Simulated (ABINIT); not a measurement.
# CsH (Pm-3m): a self-consistent loop beyond G0W0, cycle by cycle, part 3 of 5

Aim: iterate the self-energy on CsH (Pm-3m) and follow the gap from cycle to cycle.

ABINIT 10.8.3; LDA and many-body steps on it, plane waves. Known limits of the many-body steps: not at the basis limit; no spin-orbit coupling; coarse k mesh.

So far. Step 11 (Self-consistent COHSEX, cycle 3): Against the cycle before, the gap moves by +0.167 eV.

## (14) Self-consistent COHSEX, cycle 4

This step: self-consistent COHSEX on LDA, plane waves, norm-conserving pseudopotentials.

Contents of run.abi:

```
acell 3*1.0 Angstrom
rprim 
  3.818408540000 0.000000000000 0.000000000000
  0.000000000000 3.818408540000 0.000000000000
  0.000000000000 0.000000000000 3.818408540000
ntypat 2
znucl 55 1
natom 2
typat 1 2
xred 
  0.000000000000 0.000000000000 0.000000000000
  0.500000000000 0.500000000000 0.500000000000
pp_dirpath "pseudos"
pseudos "Cs.upf, H.upf"
ecut 31
ngkpt 4 4 4
nshiftk 1
shiftk 0 0 0
kptopt 1
chksymbreak 0
istwfk *1
occopt 1
irdwfk 1
optdriver 4
nband 27
gwcalctyp 27
ecutsigx 31
symsigma 0
nkptgw 10
kptgw 
  0.0000000000 0.0000000000 0.0000000000
  0.2500000000 0.0000000000 0.0000000000
  0.5000000000 0.0000000000 0.0000000000
  0.2500000000 0.2500000000 0.0000000000
  0.5000000000 0.2500000000 0.0000000000
  0.5000000000 0.5000000000 0.0000000000
  0.2500000000 0.2500000000 0.2500000000
  0.5000000000 0.2500000000 0.2500000000
  0.5000000000 0.5000000000 0.2500000000
  0.5000000000 0.5000000000 0.5000000000
bdgw 
  1 11
  1 11
  1 11
  1 11
  1 11
  1 11
  1 11
  1 11
  1 11
  1 11
ecuteps 3.2
irdscr 1
irdqps 1
rhoqpmix 0.3
indata_prefix "in"
outdata_prefix "out"
tmpdata_prefix "tmp"
```

Launch:

```
$ OMP_NUM_THREADS=1 mpirun -n 4 abinit run.abi > log
```

The log of the run:

```text
.Version 10.8.3 of ABINIT. v10.8.2 released Aug 2026.

 Symmetries : space group Pm -3 m (#221); Bravais cP (primitive cubic)
[... echo of the input left out ...]
== DATASET  1 ==================================================================
-   mpi_nproc: 4, omp_nthreads: 1 (-1 if OMP is not activated)

--- !DatasetInfo
iteration_state: {dtset: 1, }
dimensions: {natom: 2, nkpt: 10, mband: 27, nsppol: 1, nspinor: 1, nspden: 1, mpw: 3136, }
cutoff_energies: {ecut:  31.0, pawecutdg:  -1.0, }
[...]
.  kptgw no:  3; Maximum DeltaE = (   0.074   0.000) for band index:  5
[...]
.  kptgw no:  9; Maximum DeltaE = (   0.074  -0.000) for band index:  5
.  kptgw no: 10; Maximum DeltaE = (   0.087   0.000) for band index:  5

== END DATASET(S) ==============================================================
================================================================================

 -outvars: echo values of variables after computation  --------
           etotal      0.0000000000E+00
            nband          27
             nkpt          10
          spgroup         221
 [... the other variables as echoed above ...]

 Calculation completed.
```

It took 20 s on 4 MPI ranks of Intel Xeon Platinum 8488C (Sapphire Rapids), shared host; peak memory 0.94 GiB.

This step gave:

```yaml
quasiparticle_gap_on_the_mesh: 5.953 eV
gap_of_the_density_functional_on_the_mesh: 2.297 eV
k_of_the_valence_top: 0.5, 0.5, 0.5
k_of_the_conduction_bottom: 0.5, 0, 0
least_direct_quasiparticle_gap_on_the_computed_points: 6.16 eV
```

Against the cycle before, the gap moves by −0.062 eV.

## (15) Screening, 4×4×4 mesh, 27 bands, screening to 87.1 eV

This step: RPA screening on LDA, plane waves, norm-conserving pseudopotentials.

Contents of run.abi:

```
acell 3*1.0 Angstrom
rprim 
  3.818408540000 0.000000000000 0.000000000000
  0.000000000000 3.818408540000 0.000000000000
  0.000000000000 0.000000000000 3.818408540000
ntypat 2
znucl 55 1
natom 2
typat 1 2
xred 
  0.000000000000 0.000000000000 0.000000000000
  0.500000000000 0.500000000000 0.500000000000
pp_dirpath "pseudos"
pseudos "Cs.upf, H.upf"
ecut 31
ngkpt 4 4 4
nshiftk 1
shiftk 0 0 0
kptopt 1
chksymbreak 0
istwfk *1
occopt 1
irdwfk 1
optdriver 3
nband 27
ecuteps 3.2
inclvkb 2
awtr 1
symchi 1
gwcalctyp 27
nfreqre 1
nfreqim 0
mbpt_sciss 3.833 eV
nqptdm 1
qptdm 
  0 0 0
indata_prefix "in"
outdata_prefix "out"
tmpdata_prefix "tmp"
```

The log of the run:

```text
.Version 10.8.3 of ABINIT. v10.8.2 released Aug 2026.

 Symmetries : space group Pm -3 m (#221); Bravais cP (primitive cubic)
[... echo of the input left out ...]
== DATASET  1 ==================================================================
-   mpi_nproc: 4, omp_nthreads: 1 (-1 if OMP is not activated)

--- !DatasetInfo
iteration_state: {dtset: 1, }
dimensions: {natom: 2, nkpt: 10, mband: 27, nsppol: 1, nspinor: 1, nspden: 1, mpw: 3136, }
cutoff_energies: {ecut:  31.0, pawecutdg:  -1.0, }
[...]
[... chi0 elements left out ...]
 For q-point:  0.000010 0.000020 0.000030
  dielectric constant =   2.7227
  dielectric constant without local fields =   2.9920

  Average fulfillment of the sum rule on Im[epsilon] for q-point    1 :     62.88  [%]
[... wings left out ...]
== END DATASET(S) ==============================================================
================================================================================

 -outvars: echo values of variables after computation  --------
           etotal      0.0000000000E+00
            nband          27
             nkpt          10
          spgroup         221
 [... the other variables as echoed above ...]

 Calculation completed.
```

The job ended after 2.5 s (4 MPI ranks; peak memory 0.12 GiB; 9.2 s of CPU time).

This step gave:

- ε∞ with local fields, on this mesh, along the program's q direction: 2.723
- the same without local fields: 2.992
- plasma frequency: 15.74 eV
- plane waves in the screening matrix: 93

This screening uses the functional's bands under a rigid shift, the mean opening of the cycle before.

## (16) Screening, 4×4×4 mesh, 27 bands, screening to 87.1 eV

This step: RPA screening on LDA from quasiparticle energies and orbitals, plane waves, norm-conserving pseudopotentials.

run.abi, as its differences from that of step 15:

```diff
@@ -32,6 +32,14 @@
 nfreqim 0
-mbpt_sciss 3.833 eV
-nqptdm 1
+irdqps 1
+nqptdm 9
 qptdm 
-  0 0 0
+  0.2500000000 0.0000000000 0.0000000000
+  0.5000000000 0.0000000000 0.0000000000
+  0.2500000000 0.2500000000 0.0000000000
+  0.5000000000 0.2500000000 0.0000000000
+  0.5000000000 0.5000000000 0.0000000000
+  0.2500000000 0.2500000000 0.2500000000
+  0.5000000000 0.2500000000 0.2500000000
+  0.5000000000 0.5000000000 0.2500000000
+  0.5000000000 0.5000000000 0.5000000000
 indata_prefix "in"
```

Contents of mrgscr.stdin:

```
2
merged
q0_SCR
out_SCR
1
```

Launch:

```
$ OMP_NUM_THREADS=1 mpirun -n 4 abinit run.abi > log; mrgscr < mrgscr.stdin
```

The log of the run:

```text
.Version 10.8.3 of ABINIT. v10.8.2 released Aug 2026.

 Symmetries : space group Pm -3 m (#221); Bravais cP (primitive cubic)
[... echo of the input left out ...]
== DATASET  1 ==================================================================
-   mpi_nproc: 4, omp_nthreads: 1 (-1 if OMP is not activated)

--- !DatasetInfo
iteration_state: {dtset: 1, }
dimensions: {natom: 2, nkpt: 10, mband: 27, nsppol: 1, nspinor: 1, nspden: 1, mpw: 3136, }
cutoff_energies: {ecut:  31.0, pawecutdg:  -1.0, }
[...]
q-point number  1        q = ( 0.250000, 0.000000, 0.000000) [r.l.u.]
--------------------------------------------------------------------------------
[... chi0 elements left out ...]
  Average fulfillment of the sum rule on Im[epsilon] for q-point    2 :    113.33  [%]

--------------------------------------------------------------------------------
  q-point number  2        q = ( 0.500000, 0.000000, 0.000000) [r.l.u.]
--------------------------------------------------------------------------------
[... chi0 elements left out ...]
  Average fulfillment of the sum rule on Im[epsilon] for q-point    3 :     94.49  [%]

 [... 7 further q-points ...]
```

It took 3.8 s on 4 MPI ranks; peak memory 0.42 GiB.

This step gave:

```yaml
plasma_frequency: 15.74 eV
plane_waves_in_the_screening_matrix: 93
```

This screening reads the quasiparticle levels of the cycle before.

## (17) Self-consistent COHSEX, cycle 5

This step: self-consistent COHSEX on LDA, plane waves, norm-conserving pseudopotentials.

run.abi, as its differences from that of step 16:

```diff
@@ -23,14 +23,10 @@
 irdwfk 1
-optdriver 3
+optdriver 4
 nband 27
-ecuteps 3.2
-inclvkb 2
-awtr 1
-symchi 1
 gwcalctyp 27
-nfreqre 1
-nfreqim 0
-irdqps 1
-nqptdm 9
-qptdm 
+ecutsigx 31
+symsigma 0
+nkptgw 10
+kptgw 
+  0.0000000000 0.0000000000 0.0000000000
   0.2500000000 0.0000000000 0.0000000000
@@ -44,2 +40,17 @@
   0.5000000000 0.5000000000 0.5000000000
+bdgw 
+  1 11
+  1 11
+  1 11
+  1 11
+  1 11
+  1 11
+  1 11
+  1 11
+  1 11
+  1 11
+ecuteps 3.2
+irdscr 1
+irdqps 1
+rhoqpmix 0.3
 indata_prefix "in"
```

Launch:

```
$ OMP_NUM_THREADS=1 mpirun -n 4 abinit run.abi > log
```

The log of the run:

```text
.Version 10.8.3 of ABINIT. v10.8.2 released Aug 2026.

 Symmetries : space group Pm -3 m (#221); Bravais cP (primitive cubic)
[... echo of the input left out ...]
== DATASET  1 ==================================================================
-   mpi_nproc: 4, omp_nthreads: 1 (-1 if OMP is not activated)

--- !DatasetInfo
iteration_state: {dtset: 1, }
dimensions: {natom: 2, nkpt: 10, mband: 27, nsppol: 1, nspinor: 1, nspden: 1, mpw: 3136, }
cutoff_energies: {ecut:  31.0, pawecutdg:  -1.0, }
[...]
.  kptgw no:  3; Maximum DeltaE = (   0.077  -0.000) for band index:  5
[...]
.  kptgw no:  9; Maximum DeltaE = (   0.074   0.000) for band index:  5
.  kptgw no: 10; Maximum DeltaE = (   0.092  -0.000) for band index:  5

== END DATASET(S) ==============================================================
================================================================================

 -outvars: echo values of variables after computation  --------
           etotal      0.0000000000E+00
            nband          27
             nkpt          10
          spgroup         221
 [... the other variables as echoed above ...]

 Calculation completed.
```

Elapsed: 20 s, on 4 MPI ranks; peak memory 0.95 GiB; 77 s of CPU time.

This step gave:

```
quasiparticle gap on the mesh                         : 5.846 eV
gap of the density functional on the mesh             : 2.297 eV
k of the valence top                                  : 0.5, 0.5, 0.5
k of the conduction bottom                            : 0.5, 0, 0
least direct quasiparticle gap on the computed points : 6.053 eV
```

Against the cycle before, the gap moves by −0.107 eV.

## (18) Screening, 4×4×4 mesh, 27 bands, screening to 87.1 eV

This step: RPA screening on LDA, plane waves, norm-conserving pseudopotentials.

Contents of run.abi:

```
acell 3*1.0 Angstrom
rprim 
  3.818408540000 0.000000000000 0.000000000000
  0.000000000000 3.818408540000 0.000000000000
  0.000000000000 0.000000000000 3.818408540000
ntypat 2
znucl 55 1
natom 2
typat 1 2
xred 
  0.000000000000 0.000000000000 0.000000000000
  0.500000000000 0.500000000000 0.500000000000
pp_dirpath "pseudos"
pseudos "Cs.upf, H.upf"
ecut 31
ngkpt 4 4 4
nshiftk 1
shiftk 0 0 0
kptopt 1
chksymbreak 0
istwfk *1
occopt 1
irdwfk 1
optdriver 3
nband 27
ecuteps 3.2
inclvkb 2
awtr 1
symchi 1
gwcalctyp 27
nfreqre 1
nfreqim 0
mbpt_sciss 3.746 eV
nqptdm 1
qptdm 
  0 0 0
indata_prefix "in"
outdata_prefix "out"
tmpdata_prefix "tmp"
```

The log of the run:

```text
.Version 10.8.3 of ABINIT. v10.8.2 released Aug 2026.

 Symmetries : space group Pm -3 m (#221); Bravais cP (primitive cubic)
[... echo of the input left out ...]
== DATASET  1 ==================================================================
-   mpi_nproc: 4, omp_nthreads: 1 (-1 if OMP is not activated)

--- !DatasetInfo
iteration_state: {dtset: 1, }
dimensions: {natom: 2, nkpt: 10, mband: 27, nsppol: 1, nspinor: 1, nspden: 1, mpw: 3136, }
cutoff_energies: {ecut:  31.0, pawecutdg:  -1.0, }
[...]
[... chi0 elements left out ...]
 For q-point:  0.000010 0.000020 0.000030
  dielectric constant =   2.7367
  dielectric constant without local fields =   3.0089

  Average fulfillment of the sum rule on Im[epsilon] for q-point    1 :     62.64  [%]
[... wings left out ...]
== END DATASET(S) ==============================================================
================================================================================

 -outvars: echo values of variables after computation  --------
           etotal      0.0000000000E+00
            nband          27
             nkpt          10
          spgroup         221
 [... the other variables as echoed above ...]

 Calculation completed.
```

Run time: 2.5 s. Hardware: 4 MPI ranks; peak memory 0.13 GiB.

Numbers from this step:

* ε∞ with local fields, on this mesh, along the program's q direction: 2.737
* the same without local fields: 3.009
* plasma frequency: 15.74 eV
* plane waves in the screening matrix: 93

This screening uses the functional's bands under a rigid shift, the mean opening of the cycle before.

## (19) Screening, 4×4×4 mesh, 27 bands, screening to 87.1 eV

This step: RPA screening on LDA from quasiparticle energies and orbitals, plane waves, norm-conserving pseudopotentials.

run.abi, as its differences from that of step 18:

```diff
@@ -32,6 +32,14 @@
 nfreqim 0
-mbpt_sciss 3.746 eV
-nqptdm 1
+irdqps 1
+nqptdm 9
 qptdm 
-  0 0 0
+  0.2500000000 0.0000000000 0.0000000000
+  0.5000000000 0.0000000000 0.0000000000
+  0.2500000000 0.2500000000 0.0000000000
+  0.5000000000 0.2500000000 0.0000000000
+  0.5000000000 0.5000000000 0.0000000000
+  0.2500000000 0.2500000000 0.2500000000
+  0.5000000000 0.2500000000 0.2500000000
+  0.5000000000 0.5000000000 0.2500000000
+  0.5000000000 0.5000000000 0.5000000000
 indata_prefix "in"
```

mrgscr.stdin is that of step 16.

Launch:

```
$ OMP_NUM_THREADS=1 mpirun -n 4 abinit run.abi > log; mrgscr < mrgscr.stdin
```

The log of the run:

```text
.Version 10.8.3 of ABINIT. v10.8.2 released Aug 2026.

 Symmetries : space group Pm -3 m (#221); Bravais cP (primitive cubic)
[... echo of the input left out ...]
== DATASET  1 ==================================================================
-   mpi_nproc: 4, omp_nthreads: 1 (-1 if OMP is not activated)

--- !DatasetInfo
iteration_state: {dtset: 1, }
dimensions: {natom: 2, nkpt: 10, mband: 27, nsppol: 1, nspinor: 1, nspden: 1, mpw: 3136, }
cutoff_energies: {ecut:  31.0, pawecutdg:  -1.0, }
[...]
q-point number  1        q = ( 0.250000, 0.000000, 0.000000) [r.l.u.]
--------------------------------------------------------------------------------
[... chi0 elements left out ...]
  Average fulfillment of the sum rule on Im[epsilon] for q-point    2 :    113.32  [%]

--------------------------------------------------------------------------------
  q-point number  2        q = ( 0.500000, 0.000000, 0.000000) [r.l.u.]
--------------------------------------------------------------------------------
[... chi0 elements left out ...]
  Average fulfillment of the sum rule on Im[epsilon] for q-point    3 :     94.49  [%]

 [... 7 further q-points ...]
```

Wall time 3.8 s (4 MPI ranks); peak memory 0.42 GiB.

This step gave:

- plasma frequency: 15.74 eV
- plane waves in the screening matrix: 93

This screening reads the quasiparticle levels of the cycle before.

## (20) Self-consistent COHSEX, cycle 6

This step: self-consistent COHSEX on LDA, plane waves, norm-conserving pseudopotentials.

run.abi, as its differences from that of step 19:

```diff
@@ -23,14 +23,10 @@
 irdwfk 1
-optdriver 3
+optdriver 4
 nband 27
-ecuteps 3.2
-inclvkb 2
-awtr 1
-symchi 1
 gwcalctyp 27
-nfreqre 1
-nfreqim 0
-irdqps 1
-nqptdm 9
-qptdm 
+ecutsigx 31
+symsigma 0
+nkptgw 10
+kptgw 
+  0.0000000000 0.0000000000 0.0000000000
   0.2500000000 0.0000000000 0.0000000000
@@ -44,2 +40,17 @@
   0.5000000000 0.5000000000 0.5000000000
+bdgw 
+  1 11
+  1 11
+  1 11
+  1 11
+  1 11
+  1 11
+  1 11
+  1 11
+  1 11
+  1 11
+ecuteps 3.2
+irdscr 1
+irdqps 1
+rhoqpmix 0.3
 indata_prefix "in"
```

Launch:

```
$ OMP_NUM_THREADS=1 mpirun -n 4 abinit run.abi > log
```

The log of the run:

```text
.Version 10.8.3 of ABINIT. v10.8.2 released Aug 2026.

 Symmetries : space group Pm -3 m (#221); Bravais cP (primitive cubic)
[... echo of the input left out ...]
== DATASET  1 ==================================================================
-   mpi_nproc: 4, omp_nthreads: 1 (-1 if OMP is not activated)

--- !DatasetInfo
iteration_state: {dtset: 1, }
dimensions: {natom: 2, nkpt: 10, mband: 27, nsppol: 1, nspinor: 1, nspden: 1, mpw: 3136, }
cutoff_energies: {ecut:  31.0, pawecutdg:  -1.0, }
[...]
.  kptgw no:  3; Maximum DeltaE = (   0.056  -0.000) for band index:  5
[...]
.  kptgw no:  9; Maximum DeltaE = (   0.052   0.000) for band index:  5
.  kptgw no: 10; Maximum DeltaE = (   0.066  -0.000) for band index:  5

== END DATASET(S) ==============================================================
================================================================================

 -outvars: echo values of variables after computation  --------
           etotal      0.0000000000E+00
            nband          27
             nkpt          10
          spgroup         221
 [... the other variables as echoed above ...]

 Calculation completed.
```

Wall time 20 s (4 MPI ranks); peak memory 0.95 GiB.

This step gave:

```yaml
quasiparticle_gap_on_the_mesh: 5.757 eV
gap_of_the_density_functional_on_the_mesh: 2.297 eV
k_of_the_valence_top: 0.5, 0.5, 0.5
k_of_the_conduction_bottom: 0.5, 0, 0
least_direct_quasiparticle_gap_on_the_computed_points: 5.964 eV
```

Against the cycle before, the gap moves by −0.089 eV.

## (21) Screening, 4×4×4 mesh, 27 bands, screening to 87.1 eV

This step: RPA screening on LDA, plane waves, norm-conserving pseudopotentials.

Contents of run.abi:

```
acell 3*1.0 Angstrom
rprim 
  3.818408540000 0.000000000000 0.000000000000
  0.000000000000 3.818408540000 0.000000000000
  0.000000000000 0.000000000000 3.818408540000
ntypat 2
znucl 55 1
natom 2
typat 1 2
xred 
  0.000000000000 0.000000000000 0.000000000000
  0.500000000000 0.500000000000 0.500000000000
pp_dirpath "pseudos"
pseudos "Cs.upf, H.upf"
ecut 31
ngkpt 4 4 4
nshiftk 1
shiftk 0 0 0
kptopt 1
chksymbreak 0
istwfk *1
occopt 1
irdwfk 1
optdriver 3
nband 27
ecuteps 3.2
inclvkb 2
awtr 1
symchi 1
gwcalctyp 27
nfreqre 1
nfreqim 0
mbpt_sciss 3.674 eV
nqptdm 1
qptdm 
  0 0 0
indata_prefix "in"
outdata_prefix "out"
tmpdata_prefix "tmp"
```

The log of the run:

```text
.Version 10.8.3 of ABINIT. v10.8.2 released Aug 2026.

 Symmetries : space group Pm -3 m (#221); Bravais cP (primitive cubic)
[... echo of the input left out ...]
== DATASET  1 ==================================================================
-   mpi_nproc: 4, omp_nthreads: 1 (-1 if OMP is not activated)

--- !DatasetInfo
iteration_state: {dtset: 1, }
dimensions: {natom: 2, nkpt: 10, mband: 27, nsppol: 1, nspinor: 1, nspden: 1, mpw: 3136, }
cutoff_energies: {ecut:  31.0, pawecutdg:  -1.0, }
[...]
[... chi0 elements left out ...]
 For q-point:  0.000010 0.000020 0.000030
  dielectric constant =   2.7485
  dielectric constant without local fields =   3.0232

  Average fulfillment of the sum rule on Im[epsilon] for q-point    1 :     62.44  [%]
[... wings left out ...]
== END DATASET(S) ==============================================================
================================================================================

 -outvars: echo values of variables after computation  --------
           etotal      0.0000000000E+00
            nband          27
             nkpt          10
          spgroup         221
 [... the other variables as echoed above ...]

 Calculation completed.
```

Elapsed: 2.4 s, on 4 MPI ranks; peak memory 0.12 GiB.

This step gave:

* ε∞ with local fields, on this mesh, along the program's q direction: 2.748
* the same without local fields: 3.023
* plasma frequency: 15.74 eV
* plane waves in the screening matrix: 93

This screening uses the functional's bands under a rigid shift, the mean opening of the cycle before.

[end of part 3 of 5]

[Paths, hosts, dates, memory and timing lines, banners, echoed tables and standing remarks are left out of the program output.]

[Logs are printed without paths, hosts, clocks, repeated set-up lines and the standing remarks that a program may print on its own settings, such as how far it seeks lower states.]

[Runs of the session that timed out or met a known fault of the program may be left out.]

[Hosts, paths, dates, database ids (printed as entryN), source tags and the programs' standing remarks are cut or masked in the printed files.]

[G0W0 gaps are taken among the corrected bands and points alone; a level outside them can change the order at an edge.]

[Where the unnamed code stands beside ABINIT at settings called matched, ABINIT's density can come from a denser mesh and the files from another edition; pairs whose starting gaps differed by over 0.03 eV were left out, so agreement reads better than it is.]
